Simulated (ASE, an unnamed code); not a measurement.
# CdSe(11-20)/C(110) interface (60 atoms): cost and accuracy of settings, part 3 of 3

Aim: see how far forces, energy and pressure of CdSe(11-20)/C(110) interface (60 atoms) move when the settings change, and what each change costs. A setting counts as converged where the r.m.s. difference of forces stays under 1 % of the r.m.s. force.

unnamed code; Kohn-Sham DFT, PBE, PAW (set soft_2, large core), plane waves.

The cell: 6 Cd, 6 Se and 48 C. The host structure and its lattice constant were typed by rule, without a check against the phase diagram.

So far. Step 7 (A run with a doubtful setting): The change made on purpose: total_charge = -4. Step 8 (Changed: basis.ecutwfc = "250 eV"): Forces differ from the reference by 209 meV/Å r.m.s., 14 % of their size, far over a tolerance of 1 %; the energy by +508 meV/atom and the pressure by +4.9 GPa.

## (10) The reference in detail

With the settings judged, the reference run is read for its physics.

Length of the force by element:

```
element  coordination  atoms  mean length of the force (eV/Å)  spread  least  most
      C           all     48                             2.57    1.05  0.589  4.33
     Cd           all      6                             1.51   0.893  0.657  2.96
     Se           all      6                             1.19   0.754  0.323  2.26
```

Löwdin charges by element (they lack the spilled electrons, 0.042 e an atom on average):

```
element  coordination  atoms  mean charge (e)  spread   least    most
      C           all     48           -0.041   0.101  -0.258  0.0444
     Cd           all      6             1.29  0.0799    1.17    1.36
     Se           all      6           -0.536   0.299  -0.948  -0.244
```

By region:

```
region  atoms  mean length of the force (eV/Å)
  CdSe     12                             1.35
     C     48                             2.57
```

States in the cell by windows of 1 eV, zero at the Fermi level; the larger projections on atomic orbitals stand beside the total:

```
from (eV)  to (eV)  total   C p  CdSe  Cd d  Se p  C s
      -10       -9   15.3   4.8   9.0   8.3   0.6  1.4
       -9       -8   58.8  10.3  46.3  44.6   1.0  2.1
       -8       -7   17.5  12.3   3.2   2.3   0.5  1.9
       -7       -6   17.7  14.1   2.3   0.8   1.0  1.2
       -6       -5   20.0  16.0   2.6   0.4   1.7  1.2
       -5       -4   22.0  14.9   6.0   0.4   4.2  0.9
       -4       -3   17.6   9.7   7.1   0.4   6.1  0.5
       -3       -2   16.7   7.9   8.1   0.4   7.4  0.4
       -2       -1    9.8   6.6   2.4   0.1   2.1  0.5
       -1        0   17.5  11.8   3.4   0.2   2.6  1.7
        0        1   16.1  10.5   3.2   0.1   2.1  1.6
        1        2    7.3   4.2   1.8   0.0   1.4  0.8
        2        3    4.8   1.5   2.4   0.0   0.7  0.2
        3        4    7.7   0.8   4.6   0.0   1.7  0.4
        4        5    8.4   1.0   1.2   0.0   0.5  0.4
```

The curve was stored every 0.100 eV, coarse against its broadening of 0.08 eV, so these counts are rough.

Between -26 and -10 eV lie 87 more states.

The stored curve holds about 300 of the 348 electrons; the rest, give or take the few that broadening carries across the Fermi level, lie in deeper levels below its range.

The levels nearest the highest filled one (over half full), pooled over k-points and spins:

```
level less the highest filled one (eV)  occupation
                                -0.132        1.89
                                -0.123        1.87
                               -0.0639        1.64
                               -0.0358        1.45
                               -0.0194        1.30
                                     0        1.12
                                0.0192        0.93
                                0.0344       0.781
                                0.0524       0.618
                                0.0844       0.382
                                 0.130       0.175
                                 0.171       0.081
```

Planar average of the electrostatic potential energy along the normal, with the Fermi level as zero, after a running mean with a triangular window 4 Å wide at its base:

```
height (Å)  potential energy (eV)
       0.0                  -3.43
       0.3                  -3.25
       0.7                  -3.23
       1.0                  -3.27
       1.3                  -3.30
       1.6                  -3.33
       2.1                  -3.36
       2.4                  -3.36
       2.7                  -3.35
       3.1                  -3.31
       3.4                  -3.27
       3.7                  -3.24
       4.0                  -3.31
       4.5                  -3.74
       4.8                  -4.18
       5.1                  -4.68
       5.5                  -5.88
       5.8                  -7.08
       6.1                  -8.29
       6.4                  -9.20
       6.9                 -10.29
       7.1                 -11.14
       7.4                 -11.76
       7.9                 -11.74
       8.2                 -11.61
       8.5                 -11.75
       8.8                 -11.76
       9.2                 -10.85
       9.5                  -9.98
       9.8                  -9.24
      10.3                  -7.87
      10.6                  -6.62
      10.9                  -5.49
      11.2                  -4.72
      11.6                  -4.00
      11.9                  -3.59
```

Electrostatic potential energy in the ca plane at fractional y = 0.001, with atoms of Cd and Se and C within 0.2 Å of it. With pseudopotentials it is smooth inside the atoms' cores, unlike the true potential.

Values in eV, 10 rows by 16 columns, each cell a mean:
```
-16   2  10  10   2 -17 -12   8  11   7   5  10  10   6   6 -13
  4  10  10  10  10   4   7  12   9 -23 -36   7  -2 -44  -2   6
 13  13  12  12  13  13  13  -2 -31 -16 -22 -27 -15 -29   4  13
 13  12  11  12  13  13  13  -6 -40   3   5 -40 -14  11  13  13
  6  10   9   9  10   4   7  10   7  10  10   6   8  12  12   7
-49   2   9   9  -1 -55 -36   8  11   7   5  10   9   5   5 -39
-57   0  11  11  -1 -58 -40   8   8 -25 -36   6  -5 -47  -6 -47
 -3  10  13  13  10  -1   3  -2 -29 -17 -21 -30 -18 -28   3   0
 -2   9  13  13   9  -2   1  -8 -45   0   5 -37 -15  10  10   1
-20   0  12  12   0 -20 -15   4   5   9  10   6   9  11   6 -16
```
Columns run along c (12.1 Å; values clipped at the 3rd and 97th percentile), rows up along a (7.0 Å). Atoms in or near the plane, at fractional coordinates: Cd at (0.00, 0.00), Se at (0.00, 0.38), Cd at (0.36, 0.00), Se at (0.36, 0.38), C at (0.51, 0.68), C at (0.62, 0.80), C at (0.73, 0.67), C at (0.84, 0.80), C at (0.52, 0.17), C at (0.62, 0.30), C at (0.73, 0.18), C at (0.83, 0.30).

Valence density in the ca plane at fractional y = 0.001, with atoms of Cd and Se and C within 0.2 Å of it. It is the smooth field of the valence electrons, not physical close to the nuclei.

Ten steps, logarithmic in the rise over the least value, from '0' (0 e/Å³) to '9' (23 e/Å³), each cell a mean:
```
9741111112689851100111110011111268
6521111111366531000123210012322236
2211111111122211111234321123432112
0000011000000001222344432234443110
0000000000000012344444444444443100
0000000000000012444433344443321000
0000000000000002344321234432110000
0000000000000001233210123321000000
1110011000111111122100012210000011
3221111111233221111011111111111123
2321101112322221000122210012221232
0221000012311231101234321123432231
2221000012322222112344432234443332
3321000001233222233444443344443223
2210000000122212344444444444432112
2110000000112112344322234443211111
4310000001244322344311134431100124
8641000001478742232210122221000257
9852000012699852111100011110001369
```
Columns run along c (12.1 Å), rows up along a (7.0 Å). Atoms in or near the plane, at fractional coordinates: Cd at (0.00, 0.00), Se at (0.00, 0.38), Cd at (0.36, 0.00), Se at (0.36, 0.38), C at (0.51, 0.68), C at (0.62, 0.80), C at (0.73, 0.67), C at (0.84, 0.80), C at (0.52, 0.17), C at (0.62, 0.30), C at (0.73, 0.18), C at (0.83, 0.30).

Mean Löwdin charges: C -0.04, Cd +1.29, Se -0.54 e (they miss 0.73 % of the electrons, so they add up to more than the cell's charge). Within 0.4 eV of the Fermi level the largest share is C p (67 % of the projected weight).

## (11) Distances and neighbours

These statistics describe the geometry on which the runs were made.

Density 4.55 g/cm³, 10.50 Å³ an atom.

g(r), total and by pair (bins of 0.2 Å):

```
r (Å)  total   C-C  C-Cd  C-Se  Cd-Cd  Cd-Se  Se-Se
 1.40   0.77  1.20  0.00  0.00   0.00   0.00   0.00
 1.60   4.21  6.60  0.00  0.00   0.00   0.00   0.00
 1.80   0.00  0.00  0.00  0.00   0.00   0.00   0.00
 2.00   0.07  0.00  0.00  0.41   0.00   0.00   0.00
 2.20   0.03  0.00  0.17  0.00   0.00   0.00   0.00
 2.40   2.84  3.77  1.69  0.93   0.00   0.00   0.00
 2.60   2.87  3.73  0.00  0.50   0.00  20.15   0.00
 2.80   0.64  0.92  0.11  0.21   0.00   0.00   0.00
 3.00   2.77  4.25  0.30  0.00   0.00   0.00   0.00
 3.20   0.12  0.00  0.00  0.75   0.00   0.00   0.00
 3.40   0.43  0.36  0.67  0.58   0.00   0.00   0.00
 3.60   1.04  1.31  0.77  0.47   0.00   0.00   0.00
 3.80   1.75  2.41  0.72  0.54   0.00   0.00   0.00
 4.00   0.27  0.24  0.45  0.27   0.00   0.00   0.00
 4.20   1.26  1.31  0.73  0.69   9.95   0.00   9.90
 4.40   2.11  2.61  0.45  1.00   8.15   2.17   8.15
 4.60   1.69  2.21  1.03  0.74   0.00   0.00   0.00
 4.80   0.34  0.03  1.14  0.84   0.00   0.00   0.00
 5.00   1.13  1.26  0.42  0.59   0.00   8.20   0.00
 5.20   1.65  2.06  0.83  1.22   0.00   0.00   0.00
 5.40   0.19  0.06  0.42  0.54   0.00   0.00   0.00
 5.60   1.38  1.70  1.10  0.78   0.00   0.00   0.00
 5.80   0.94  0.85  1.32  1.17   0.00   0.00   0.00
 6.00   0.74  0.44  1.29  1.16   2.65   0.76   3.04
 6.20   0.95  1.03  0.63  0.74   1.11   2.95   0.74
 6.40   0.60  0.37  1.19  1.09   0.00   0.00   0.00
 6.60   1.86  2.22  1.08  1.20   0.00   4.13   0.00
 6.80   1.26  1.43  0.85  1.31   0.00   0.00   0.00
```

A closer look about C21, which bears the longest force: 13 atoms, nearest first, numbered in the order of the input, with positions taken from that point.

```
atom      x      y      z  distance (Å)  Löwdin charge (e)     Fx     Fy  Fz (eV/Å)
 C21   0.00   0.00   0.00          0.00              -0.20   3.87  -0.13       1.94
 C46   0.89  -1.24   0.00          1.53              -0.14  -2.04   0.63       1.34
 C54   0.85   1.28   0.00          1.54              -0.04  -2.01  -0.79       2.48
 C24  -0.87   0.03   1.32          1.58               0.04  -0.55  -0.45      -1.70
 Cd9  -0.38   1.23  -1.94          2.33               1.36  -1.80   1.01      -1.44
 C23  -1.72  -1.25   1.28          2.48               0.04   0.06   2.13      -0.10
 C13   0.04  -2.49   0.04          2.49               0.00   3.37   0.42       0.77
 C39  -1.74   1.26   1.29          2.51               0.04   0.04  -0.09      -1.08
 C37  -0.03   2.51   0.01          2.51              -0.24   3.50   0.43       0.20
 C47   1.80  -1.21   1.27          2.51               0.04  -0.72  -1.39      -0.80
 C55   1.77   1.27   1.28          2.53               0.04   0.79  -0.84      -0.83
 C25   0.01   0.02   2.56          2.56               0.04   0.79  -0.04       1.10
Se10  -1.25  -1.24  -1.94          2.62              -0.41  -0.37  -0.74       0.36
```

## (12) Outcome

| Quantity | Value |
| --- | --- |
| free energy per atom | -1283.2302 eV/atom |
| density | 4.548 g/cm³ |
| pressure | 4.615 GPa |
| r.m.s. force component | 1.49 eV/Å |
| wall time of the 7 DFT runs | 9 min |

**Reading.** No finished run tests a higher cutoff or a denser k-mesh on its own, so convergence there is open, and in a cell without a clear gap sampling can be the largest error. Of the numerical variants, cutoff 250 eV (14 %), basis.ecutwfc = "250 eV" (14 %) and Γ point alone (14 %) lie over 1 %. Among the changes of functional, dispersion, potentials or spin set against this reference, spin polarised moves the forces most, by 57 meV/Å r.m.s. (3.8 %).

In the run with spin polarised: the cell holds a total moment of 1.51 μB. In the reference run: 15 levels are partly filled, by over 2 % (on the run's k-points): no clear gap opens at this level. Levels of broken or missing bonds inside a gap of the host would look the same.

**Limits.** In the spin-polarised runs the search for a state of lower energy was switched off. The geometry was built by rule, was displaced at random and isn't relaxed at this level: its force components are 1.5 eV/Å r.m.s. The stress is far from hydrostatic: its diagonal is 6.5, 9.1, -1.8 GPa, compression counted positive. The pressure of 4.6 GPa belongs to a cell and atoms that aren't relaxed at this level.

Measured cost of this study's runs, whether or not they are used above (unnamed code, CdC8Se, 60 atoms), all on 4 threads of Arm Neoverse V2, shared host:

| run | level | charge | k-mesh | cutoff | runs | wall time |
| --- | --- | --- | --- | --- | --- | --- |
| SCF and DOS | PBE | 0 | 2×2×1 | 420 eV | 1 | 27 s |
| SCF and DOS (altered settings) | PBE | 0 | 1×1×1 | 420 eV | 1 | 6.7 s |
| SCF and DOS (altered settings) | PBE | 0 | 2×2×1 | 250 eV | 2 | 12 s each |
| SCF and DOS | RPBE | 0 | 2×2×1 | 420 eV | 1 | 26 s |
| SCF and DOS | PBE, spin-polarised | 0 | 2×2×1 | 420 eV | 1 | 7.4 min |
| SCF (altered settings) | PBE | -4 | 2×2×1 | 420 eV | 1 | 14 s |

[Logs are printed without paths, hosts, clocks, repeated set-up lines and the standing remarks that a program may print on its own settings, such as how far it seeks lower states.]

[Hosts, paths, dates, database ids (printed as entryN), source tags and the programs' standing remarks are cut or masked in the printed files.]
